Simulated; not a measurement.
**4-layer F-CC-F chair (AA) in a perpendicular field**

Wanted: the out-of-plane response of the 4-layer F-CC-F chair (AA). A positive field points along +c.

Main program and level: unnamed code; plane-wave DFT, PBE-D3(BJ), built-in PAW (set soft_1); PAW set soft_1.

Most raw output is cut from this account.

### 1. The structure

The cell holds 16 atoms: 8 F and 8 C. Its edges and angles: a = 2.508 Å, b = 2.508 Å, c = 72.567 Å, α = 90.0°, β = 90.0°, γ = 120.0°. Regions: layer 1: F-CC-F chair, 4 atoms (2 F and 2 C); layer 2: F-CC-F chair, 4 atoms (2 F and 2 C); layer 3: F-CC-F chair, 4 atoms (2 F and 2 C); layer 4: F-CC-F chair, 4 atoms (2 F and 2 C). Vacuum lies along c.

### 2. Relaxation

The starting cell is a guess, so the in-plane lattice and the atoms are relaxed first, with the slab cut off from its images along the normal.

Input file input.yaml:

```yaml
crystal:
  lattice:
    - [2.508, 0.0, 0.0]
    - [-1.254, 2.1719917127, 0.0]
    - [0.0, 0.0, 72.5666666684]
  atoms:
    - { symbol: F, position: [0.6666666667, 0.3333333333, 0.3569131833] }
    - { symbol: C, position: [0.6666666667, 0.3333333333, 0.3752411576] }
    - { symbol: C, position: [0.3333333333, 0.6666666667, 0.382223243] }
    - { symbol: F, position: [0.3333333333, 0.6666666667, 0.4005512173] }
    - { symbol: F, position: [0.6666666667, 0.3333333333, 0.4377583831] }
    - { symbol: C, position: [0.6666666667, 0.3333333333, 0.4560863574] }
    - { symbol: C, position: [0.3333333333, 0.6666666667, 0.4630684428] }
    - { symbol: F, position: [0.3333333333, 0.6666666667, 0.4813964171] }
    - { symbol: F, position: [0.6666666667, 0.3333333333, 0.5186035829] }
    - { symbol: C, position: [0.6666666667, 0.3333333333, 0.5369315572] }
    - { symbol: C, position: [0.3333333333, 0.6666666667, 0.5439136426] }
    - { symbol: F, position: [0.3333333333, 0.6666666667, 0.5622416169] }
    - { symbol: F, position: [0.6666666667, 0.3333333333, 0.5994487827] }
    - { symbol: C, position: [0.6666666667, 0.3333333333, 0.617776757] }
    - { symbol: C, position: [0.3333333333, 0.6666666667, 0.6247588424] }
    - { symbol: F, position: [0.3333333333, 0.6666666667, 0.6430868167] }
  periodic: [true, true, false]
kpoints:
  mp_grid: { grid: [18, 18, 1] }
hamiltonian:
  xc: pbe
  dispersion: d3bj
  pseudopotentials: { kind: paw, paw: { folder: soft_1 } }
scf:
  occupations: { method: fermi_dirac, width: 0.05 }
  convergence: { dr2_threshold: 1.0e-09 }
relax:
  f_tol: 0.004
  max_steps: 90
  cell: {}
output:
  write_potential: true
  write_density: true
  volumetric_format: npy
```

The run is started by

```bash
$ dft run input.yaml --threads 4 --pin off --max-ram 8192MiB --backend cpu --events-out ev --progress --plain --runs-dir out
```

The job ended after 3.7 min (4 threads of Intel Xeon Platinum 8375C at 2.90GHz (Ice Lake), shared host; peak memory 1.5 GiB).

Step by step:

| step | energy less that of the first step (eV) | largest force component (eV/Å) | volume (Å³) |
| --- | --- | --- | --- |
| 1 | 0.0000 | 1.7941 | 395.30 |
| 2 | -0.6189 | 0.8521 | 413.70 |
| 3 | -0.7170 | 0.1588 | 420.66 |
| 4 | -0.7176 | 0.0230 | 422.59 |
| 5 | -0.7186 | 0.0068 | 422.14 |
| 6 | -0.7188 | 0.0046 | 422.05 |
| 7 | -0.7191 | 0.0145 | 421.94 |
| 8 | -0.7190 | 0.0095 | 421.97 |
| 9 | -0.7190 | 0.0016 | 422.02 |
| 10* | -0.7841 | 0.0039 | 422.02 |
| 11 | -0.7840 | 0.0192 | 423.57 |
| 12 | -0.7834 | 0.0004 | 424.02 |
| 13 | -0.7835 | 0.0014 | 424.01 |
| 14* | -0.7865 | 0.0016 | 424.01 |

Relaxation steps marked * repeat the geometry before them on a plane-wave basis chosen anew for their cell, so energy and pressure can jump there.

The run keeps the 12 symmetry operations that it works with, so distortions that break them were not tested.

| cell as run | before | after | change |
| --- | --- | --- | --- |
| a (Å) | 2.508 | 2.598 | +3.6 % |
| b (Å) | 2.508 | 2.598 | +3.6 % |

The atoms that moved most (Å, along periodic axes as changes of fractional coordinates times the final cell, across vacuum about the mean position):

| atom | dx | dy | dz | length |
| --- | --- | --- | --- | --- |
| F16 | 0.000 | 0.000 | 0.139 | 0.139 |
| F1 | 0.000 | 0.000 | -0.139 | 0.139 |
| C3 | 0.000 | 0.000 | -0.111 | 0.111 |
| C14 | 0.000 | 0.000 | 0.111 | 0.111 |
| C15 | 0.000 | 0.000 | 0.097 | 0.097 |
| C2 | 0.000 | 0.000 | -0.097 | 0.097 |
| F4 | 0.000 | 0.000 | -0.069 | 0.069 |
| F13 | 0.000 | 0.000 | 0.069 | 0.069 |

The relaxed structure:

```cif
data_structure
_symmetry_space_group_name_H-M 'P 1'
_symmetry_Int_Tables_number 1
_cell_length_a 2.5975
_cell_length_b 2.5975
_cell_length_c 72.5667
_cell_angle_alpha 90.000
_cell_angle_beta 90.000
_cell_angle_gamma 120.000
_cell_volume 424.01
loop_
_atom_site_label
_atom_site_type_symbol
_atom_site_fract_x
_atom_site_fract_y
_atom_site_fract_z
_atom_site_occupancy
F1 F 0.66667 0.33333 0.35500 1
C2 C 0.66667 0.33333 0.37391 1
C3 C 0.33333 0.66667 0.38069 1
F4 F 0.33333 0.66667 0.39960 1
F5 F 0.66667 0.33333 0.43683 1
C6 C 0.66667 0.33333 0.45573 1
C7 C 0.33333 0.66667 0.46251 1
F8 F 0.33333 0.66667 0.48142 1
F9 F 0.66667 0.33333 0.51858 1
C10 C 0.66667 0.33333 0.53749 1
C11 C 0.33333 0.66667 0.54427 1
F12 F 0.33333 0.66667 0.56317 1
F13 F 0.66667 0.33333 0.60040 1
C14 C 0.66667 0.33333 0.61931 1
C15 C 0.33333 0.66667 0.62609 1
F16 F 0.33333 0.66667 0.64500 1
```

This step gave:

| Item | Value |
| --- | --- |
| gap on the k-mesh | 3.016 eV |

The lattice constant a goes from 2.508 to 2.598 Å.

### 3. Atoms held, field 0

A sawtooth potential applies the field, turning back in the middle of the vacuum. With the dipole correction the typed value is the field outside the slab. The induced dipole is small, so the SCF threshold is tight.

The cell differs from the one that the last finished run ended in (c 72.567 → 39.044 Å).

Input file input.yaml:

```yaml
crystal:
  lattice:
    - [2.5975009489, 0.0, 0.0]
    - [-1.2987504745, 2.2495018081, 0.0]
    - [0.0, 0.0, 39.0443511577]
  atoms:
    - { symbol: F, position: [0.6666666667, 0.3333333333, 0.230507096] }
    - { symbol: C, position: [0.6666666667, 0.3333333333, 0.2656548317] }
    - { symbol: C, position: [0.3333333333, 0.6666666667, 0.2782519064] }
    - { symbol: F, position: [0.3333333333, 0.6666666667, 0.3133915602] }
    - { symbol: F, position: [0.6666666667, 0.3333333333, 0.3825900114] }
    - { symbol: C, position: [0.6666666667, 0.3333333333, 0.417728827] }
    - { symbol: C, position: [0.3333333333, 0.6666666667, 0.4303234915] }
    - { symbol: F, position: [0.3333333333, 0.6666666667, 0.4654622541] }
    - { symbol: F, position: [0.6666666667, 0.3333333333, 0.5345377459] }
    - { symbol: C, position: [0.6666666667, 0.3333333333, 0.5696765085] }
    - { symbol: C, position: [0.3333333333, 0.6666666667, 0.582271173] }
    - { symbol: F, position: [0.3333333333, 0.6666666667, 0.6174099886] }
    - { symbol: F, position: [0.6666666667, 0.3333333333, 0.6866084398] }
    - { symbol: C, position: [0.6666666667, 0.3333333333, 0.7217480936] }
    - { symbol: C, position: [0.3333333333, 0.6666666667, 0.7343451683] }
    - { symbol: F, position: [0.3333333333, 0.6666666667, 0.769492904] }
kpoints:
  mp_grid: { grid: [24, 24, 1] }
  band_path:
    path: [[0, 0, 0], [0.5, 0, 0], [0.33333333, 0.33333333, 0], [0, 0, 0]]
    npoints: 16
hamiltonian:
  xc: pbe
  dispersion: d3bj
  pseudopotentials: { kind: paw, paw: { folder: soft_1 } }
scf:
  occupations: { method: fermi_dirac, width: 0.02585 }
  convergence: { dr2_threshold: 1.0e-10 }
efield:
  axis: 3
  dipole_correction: true
  ramp_position: 0.97
  ramp_width: 0.06
  amplitude: 0
output:
  dos: { projected: true, e_range: [-6, 5] }
  write_potential: true
  write_density: true
  volumetric_format: npy
  elf: true
```

The job ended after 34 s (4 threads; peak memory 1.2 GiB; 2.2 min of CPU time).

This step gave:

| Item | Value |
| --- | --- |
| dipole along the normal | -3.83e-7 e·Å |
| gap along the path | 3.016 eV |
| smallest direct gap along the path | 3.016 eV |
| ionisation energy, upper face | 7.703 eV |
| electron affinity, upper face | 4.687 eV |
| gap, the smaller of path and mesh | 3.016 eV |

Running mean over a fixed 2.7 Å (it still follows the layers) of the planar mean; the ramp of the sawtooth is left out. Electron's electrostatic potential energy less the Fermi level against z:

| z (Å) | electron's electrostatic potential energy less the Fermi level (eV) |
| --- | --- |
| 4 | 6.17 |
| 5 | 6.17 |
| 6 | 6.16 |
| 7 | 6.00 |
| 8 | 2.53 |
| 9 | -2.53 |
| 10 | -9.82 |
| 11 | -9.84 |
| 12 | -4.73 |
| 13 | 1.45 |
| 14 | 1.69 |
| 15 | -3.11 |
| 16 | -9.88 |
| 17 | -9.88 |
| 18 | -4.14 |
| 19 | 1.54 |
| 20 | 1.60 |
| 21 | -3.72 |
| 22 | -9.91 |
| 23 | -9.92 |
| 24 | -3.50 |
| 25 | 1.64 |
| 26 | 1.52 |
| 27 | -4.31 |
| 28 | -9.86 |
| 29 | -9.86 |
| 30 | -2.93 |
| 31 | 2.36 |
| 32 | 5.95 |
| 33 | 6.16 |
| 34 | 6.17 |
| 35 | 6.17 |

The density of states has structure finer than the step of the table below, so its rows give means over 0.25 eV, whole bins alone (the curve runs from -6 to 3.46 eV). Peaks (eV: height): -5.480: 28.1, -5.090: 24.1, -2.990: 8.95.

Density of states against energy, zero at the Fermi level of the run, which the smearing sets inside the gap; means over each step:

energy (eV), density of states (states/eV a cell) and a bar:
```
    -5.75        4.8 ########
    -5.50       17.9 ##############################
    -5.25       14.3 ########################
    -5.00       16.8 ############################
    -4.75       11.0 ##################
    -4.50        3.6 ######
    -4.25        3.8 ######
    -4.00        3.8 ######
    -3.75        4.0 #######
    -3.50        4.3 #######
    -3.25        5.0 ########
    -3.00        6.9 ############
    -2.75        4.5 ########
    -2.50        3.2 #####
    -2.25        2.6 ####
    -2.00        2.1 ###
    -1.75        1.8 ###
    -1.50        0.4 #
    -1.25        0.0 
    -1.00        0.0 
    -0.75        0.0 
    -0.50        0.0 
    -0.25        0.0 
     0.00        0.0 
     0.25        0.0 
     0.50        0.0 
     0.75        0.0 
     1.00        0.0 
     1.25        0.0 
     1.50        0.1 
     1.75        0.3 #
     2.00        0.6 #
     2.25        0.7 #
     2.50        0.9 #
     2.75        1.1 ##
     3.00        1.3 ##
     3.25        1.6 ###
```

Projected DOS per atom over height of the atomic layer and energy from the Fermi level. Layers: F C C F F C C F F C C F F C C F from below.

Values in states/eV, 22 rows by 16 columns, each cell a mean:
```
0.06 0.13 0.13 0.06 0.06 0.13 0.13 0.06 0.06 0.13 0.13 0.06 0.06 0.13 0.13 0.06
0.05 0.09 0.09 0.05 0.04 0.09 0.09 0.04 0.04 0.09 0.09 0.04 0.05 0.09 0.09 0.05
0.03 0.07 0.06 0.03 0.03 0.06 0.06 0.03 0.03 0.06 0.06 0.03 0.03 0.06 0.07 0.03
0.02 0.04 0.04 0.02 0.02 0.04 0.04 0.02 0.02 0.04 0.04 0.02 0.02 0.04 0.04 0.02
0.00 0.01 0.01 0.00 0.00 0.01 0.01 0.00 0.00 0.01 0.01 0.00 0.00 0.01 0.01 0.00
0.00 0.00 0.00 0.00 0.00 0.00 0.00 0.00 0.00 0.00 0.00 0.00 0.00 0.00 0.00 0.00
0.00 0.00 0.00 0.00 0.00 0.00 0.00 0.00 0.00 0.00 0.00 0.00 0.00 0.00 0.00 0.00
0.00 0.00 0.00 0.00 0.00 0.00 0.00 0.00 0.00 0.00 0.00 0.00 0.00 0.00 0.00 0.00
0.00 0.00 0.00 0.00 0.00 0.00 0.00 0.00 0.00 0.00 0.00 0.00 0.00 0.00 0.00 0.00
0.00 0.00 0.00 0.00 0.00 0.00 0.00 0.00 0.00 0.00 0.00 0.00 0.00 0.00 0.00 0.00
0.00 0.00 0.00 0.00 0.00 0.00 0.00 0.00 0.00 0.00 0.00 0.00 0.00 0.00 0.00 0.00
0.03 0.04 0.04 0.03 0.03 0.04 0.04 0.03 0.03 0.04 0.04 0.03 0.03 0.04 0.04 0.03
0.12 0.13 0.13 0.12 0.12 0.13 0.13 0.12 0.12 0.13 0.13 0.12 0.12 0.13 0.13 0.12
0.20 0.16 0.16 0.20 0.20 0.16 0.16 0.20 0.20 0.16 0.16 0.20 0.20 0.16 0.16 0.20
0.41 0.23 0.23 0.41 0.41 0.23 0.23 0.41 0.41 0.23 0.23 0.41 0.41 0.23 0.23 0.41
0.47 0.20 0.20 0.47 0.47 0.21 0.21 0.47 0.47 0.21 0.21 0.47 0.47 0.20 0.20 0.47
0.38 0.13 0.13 0.38 0.38 0.13 0.13 0.38 0.38 0.13 0.13 0.38 0.38 0.13 0.13 0.38
0.37 0.10 0.10 0.37 0.37 0.10 0.10 0.37 0.37 0.10 0.10 0.37 0.37 0.10 0.10 0.37
0.54 0.08 0.08 0.54 0.53 0.08 0.08 0.53 0.53 0.08 0.08 0.53 0.54 0.08 0.08 0.54
1.72 0.14 0.13 1.72 1.71 0.13 0.13 1.71 1.71 0.13 0.13 1.71 1.72 0.13 0.14 1.72
1.93 0.19 0.19 1.92 1.92 0.19 0.19 1.92 1.92 0.19 0.19 1.92 1.92 0.19 0.19 1.93
0.65 0.11 0.11 0.65 0.67 0.11 0.11 0.67 0.67 0.11 0.11 0.67 0.65 0.11 0.11 0.65
```
Columns: height of the atomic layer (Å) from 9 to 30.0 (not evenly spaced); rows upwards: energy from the Fermi level (eV) from -5.96 to 3.4.

The electronic bands at the labelled points (eV, zero at the Fermi level of the run, which the smearing sets inside the gap):

```csv
point,band 41,band 42,band 43,band 44,band 45,band 46,band 47,band 48
Γ,-1.54,-1.54,-1.54,-1.54,1.48,1.60,1.77,1.92
halfway,-2.46,-2.45,-2.44,-2.43,3.18,3.25,3.34,3.42
M,-2.99,-2.98,-2.96,-2.95,3.89,3.91,3.92,3.93
halfway,-3.76,-3.74,-3.72,-3.71,5.81,5.83,5.85,5.87
K,-4.60,-4.56,-4.52,-4.49,7.34,7.34,7.37,7.37
halfway,-3.09,-3.07,-3.05,-3.04,4.00,4.08,4.18,4.27
Γ,-1.54,-1.54,-1.54,-1.54,1.48,1.60,1.77,1.92
```

ELF in the ca plane at fractional y = 0.333, with atoms of F and C within 0.2 Å of it. It is the smooth field of the valence electrons, not physical close to the nuclei.

Ten even steps from '0' (0.00) to '9' (0.82), each cell a mean:
```
00000000000000000169985589611331003899647983
00000000000000000279888536510000005998863562
00000000000000000379769403510000005986871252
00000000000000000279987557610110004998865773
00000000000000000158973599612442002798547983
00000000000000000012320378524885100233116873
00000000000000000000000267525886100000014763
00000000000000000024531389624774000354126973
```
Columns run along c (16.0 Å, from fractional 0.04 to 0.45 of the cell), rows up along a (2.6 Å). Atoms in or near the plane, at fractional coordinates: F at (0.23, 0.67), C at (0.27, 0.67), F at (0.38, 0.67), C at (0.42, 0.67).

Valence density in the ca plane at fractional y = 0.333, with atoms of F and C within 0.2 Å of it. It is the smooth field of the valence electrons, not physical close to the nuclei.

Ten steps, logarithmic in the rise over the least value, from '0' (0 e/Å³) to '9' (12 e/Å³), each cell a mean:
```
00000000000000000024654455321210001366445542
00000000000000000037985555311100002589655542
00000000000000000147996555410000002699755542
00000000000000000036875555321110002588655542
00000000000000000014553444322221001355434542
00000000000000000001221234323431000122123443
00000000000000000001111234333432000011113443
00000000000000000002222344323331000122223443
```
Columns run along c (16.0 Å, from fractional 0.04 to 0.45 of the cell), rows up along a (2.6 Å). Atoms in or near the plane, at fractional coordinates: F at (0.23, 0.67), C at (0.27, 0.67), F at (0.38, 0.67), C at (0.42, 0.67).

Electrostatic potential energy in the ca plane at fractional y = 0.333, with atoms of F and C within 0.2 Å of it. With pseudopotentials it is smooth inside the atoms' cores, unlike the true potential.

Values in eV, 5 rows by 16 columns, each cell a mean:
```
  7   7   7   7   7   7   6 -21 -21 -13   4   7   5 -22 -21 -12
  7   7   7   7   7   7   2 -43 -39 -25   4   7   1 -43 -40 -23
  7   7   7   7   7   7   6 -19 -19 -12   4   7   5 -19 -20 -11
  7   7   7   7   7   7   7   5  -1  -6   0   6   7   5  -1  -6
  7   7   7   7   7   7   7   5  -1  -5   1   6   7   5  -1  -5
```
Columns run along c (16.0 Å, from fractional 0.04 to 0.45 of the cell; values clipped at the 3rd and 97th percentile), rows up along a (2.6 Å). Atoms in or near the plane, at fractional coordinates: F at (0.23, 0.67), C at (0.27, 0.67), F at (0.38, 0.67), C at (0.42, 0.67).

The gap is 3.02 eV, with the valence edge 7.70 eV and the conduction edge 4.69 eV under the upper vacuum level.

### 4. Atoms held, field 0.1 V/Å

input.yaml, as its differences from that of step 3:

```diff
@@ -37,7 +37,6 @@
   dipole_correction: true
-  ramp_position: 0.97
-  ramp_width: 0.06
-  amplitude: 0
+  ramp_position: 0.9616
+  ramp_width: 0.0768
+  amplitude: 0.1
 output:
-  dos: { projected: true, e_range: [-6, 5] }
   write_potential: true
@@ -45,2 +44 @@
   volumetric_format: npy
-  elf: true
```

Elapsed: 36 s, on 4 threads; peak memory 1.2 GiB; 2.3 min of CPU time.

The dipole is 0.0445 e·Å, and the gap 2.412 eV.

### 5. Single point, field -0.1 V/Å

input.yaml, as its differences from that of step 4:

```diff
@@ -39,3 +39,3 @@
   ramp_width: 0.0768
-  amplitude: 0.1
+  amplitude: -0.1
 output:
```

It took 30 s on 4 threads; peak memory 1.2 GiB; 2 min of CPU time.

The dipole is -0.0445 e·Å, and the gap 2.412 eV.

### 6. Single point, field 0.2 V/Å

input.yaml, as its differences from that of step 5:

```diff
@@ -39,3 +39,3 @@
   ramp_width: 0.0768
-  amplitude: -0.1
+  amplitude: 0.2
 output:
```

Run time: 27 s. Hardware: 4 threads; peak memory 1.2 GiB.

The dipole is 0.0890 e·Å, and the gap 1.688 eV.

### 7. Atoms held, field 0.3 V/Å

input.yaml, as its differences from that of step 6:

```diff
@@ -39,3 +39,3 @@
   ramp_width: 0.0768
-  amplitude: 0.2
+  amplitude: 0.3
 output:
```

It took 30 s on 4 threads; peak memory 1.2 GiB.

The dipole is 0.133 e·Å, and the gap 0.948 eV.

### 8. Response, atoms held

This step: plane-wave DFT, PBE-D3(BJ), built-in PAW (set soft_1); response to a field along the normal, atoms held; PAW set soft_1.

The dipoles give the slope, and the difference of two potentials shows where the field is screened.

Numbers from this step:

```yaml
equivalent_conductor_thickness_p_eps_0ae: 13.78 Å
distance_between_the_outer_atoms: 21.04 Å
```

Dipole of the cell against applied field:

```
applied field (V/Å)  dipole of the cell (e·Å)
             -0.100                   -0.0445
              0.000                   -3.8e-7
              0.100                    0.0445
              0.200                    0.0890
              0.300                     0.133
```

Local field over the applied field, running mean. From the potentials at -0.1 and 0.1 V/Å; running mean over 2.8 Å. Local field over applied field against z:

```csv
z (Å),local field over applied field
5,1.000
6,0.997
7,0.949
8,0.723
9,0.461
10,0.241
11,0.230
12,0.386
13,0.605
14,0.621
15,0.439
16,0.238
17,0.233
18,0.405
19,0.610
20,0.615
21,0.419
22,0.234
23,0.235
24,0.426
25,0.618
26,0.609
27,0.399
28,0.232
29,0.238
30,0.448
31,0.711
32,0.943
33,0.997
34,1.000
```

The induced electron density oscillates, so the rows of the table below give means over windows of 1 Å about each position, cut where the curve ends. Its first 14 maxima inside the range that stand out by 2 % of the span (Å: e/Å³ per V/Å): 8.5: 0.00456, 9.3: 0.00141, 10.4: 0.00412, 11.6: 0.00116, 12.3: -3.7e-4, 14.5: 0.00455, 15.2: 0.00141, 16.3: 0.00418, 17.5: 0.00117, 18.2: -3.0e-4, 20.4: 0.00455, 21.1: 0.00141, 22.3: 0.00421, 23.4: 0.00117. Its first 14 minima: 9.0: 2.0e-4, 9.7: -0.00119, 10.8: -0.00427, 12.0: -0.0014, 12.7: -0.00455, 14.9: 2.6e-4, 15.6: -0.00117, 16.8: -0.00421, 17.9: -0.00141, 18.7: -0.00455, 20.8: 3.0e-4, 21.5: -0.00117, 22.7: -0.00418, 23.9: -0.00141.

Electrons, planar mean, per unit field. The induced electron density by z; means over each step:

| z (Å) | induced electron density (e/Å³ per V/Å) |
| --- | --- |
| 5 | 2.1e-7 |
| 6 | 6.2e-6 |
| 7 | 1.7e-4 |
| 8 | 0.00230 |
| 9 | 0.00171 |
| 10 | 0.00108 |
| 11 | -0.00127 |
| 12 | -5.8e-4 |
| 13 | -0.00287 |
| 14 | 0.00219 |
| 15 | 0.00142 |
| 16 | 0.00125 |
| 17 | -0.00135 |
| 18 | -8.5e-4 |
| 19 | -0.00269 |
| 20 | 0.00250 |
| 21 | 0.00107 |
| 22 | 0.00131 |
| 23 | -0.00129 |
| 24 | -0.00119 |
| 25 | -0.00240 |
| 26 | 0.00274 |
| 27 | 7.7e-4 |
| 28 | 0.00135 |
| 29 | -0.00121 |
| 30 | -0.00151 |
| 31 | -0.00247 |
| 32 | -1.9e-4 |
| 33 | -7.4e-6 |
| 34 | -2.5e-7 |

The smaller of the gaps on the path and on the k-mesh, counted as 0 under 0.03 eV; in a wide-gap layer a fall can come from a state in the tilted vacuum. The gap by applied field:

| applied field (V/Å) | gap (eV) |
| --- | --- |
| -0.100 | 2.41 |
| 0.000 | 3.02 |
| 0.100 | 2.41 |
| 0.200 | 1.69 |
| 0.300 | 0.948 |

By hand: between -0.1 and 0.1 V/Å the dipole changes by 0.08898 e·Å, a slope of 0.4449 e·Å²/V. A perfect conductor of thickness t has p = ε₀AEt, so t = 180.95 × 0.4449 / 5.843 = 13.78 Å (e/ε₀ = 180.95 V·Å, A in Å²).

The induced dipole is that of a conductor 13.78 Å thick.

### 9. What came out

```json
{
 "gap without field": "3.02 eV",
 "ionisation energy, upper face": "7.70 eV",
 "electron affinity, upper face": "4.69 eV",
 "equivalent conductor thickness, atoms held": "13.8 Å"
}
```

**Reading.** The induced dipole equals that of a perfect conductor 13.78 Å thick, while the outer atoms lie 21.04 Å apart; an out-of-plane ε follows only once a thickness t is chosen, by 1 − 1/ε = 13.78 Å / t. The gap goes from 3.02 eV to 0.95 eV at 0.3 V/Å. In a field the lowest empty level of a wide-gap layer can be a state in the vacuum, whose place depends on the cell. With the field reversed the gap is 2.41 eV at -0.1 V/Å. Semilocal functionals give gaps that are too small, and excitons are not included.

[Logs are printed without paths, hosts, clocks, repeated set-up lines and the standing remarks that a program may print on its own settings, such as how far it seeks lower states.]

[Hosts, paths, dates, database ids (printed as entryN), source tags and the programs' standing remarks are cut or masked in the printed files.]

[Maps of the electrostatic potential energy from the program leave out the sawtooth potential of an applied field or a dipole correction, so their vacuum need not be flat; planar profiles and work functions include it.]
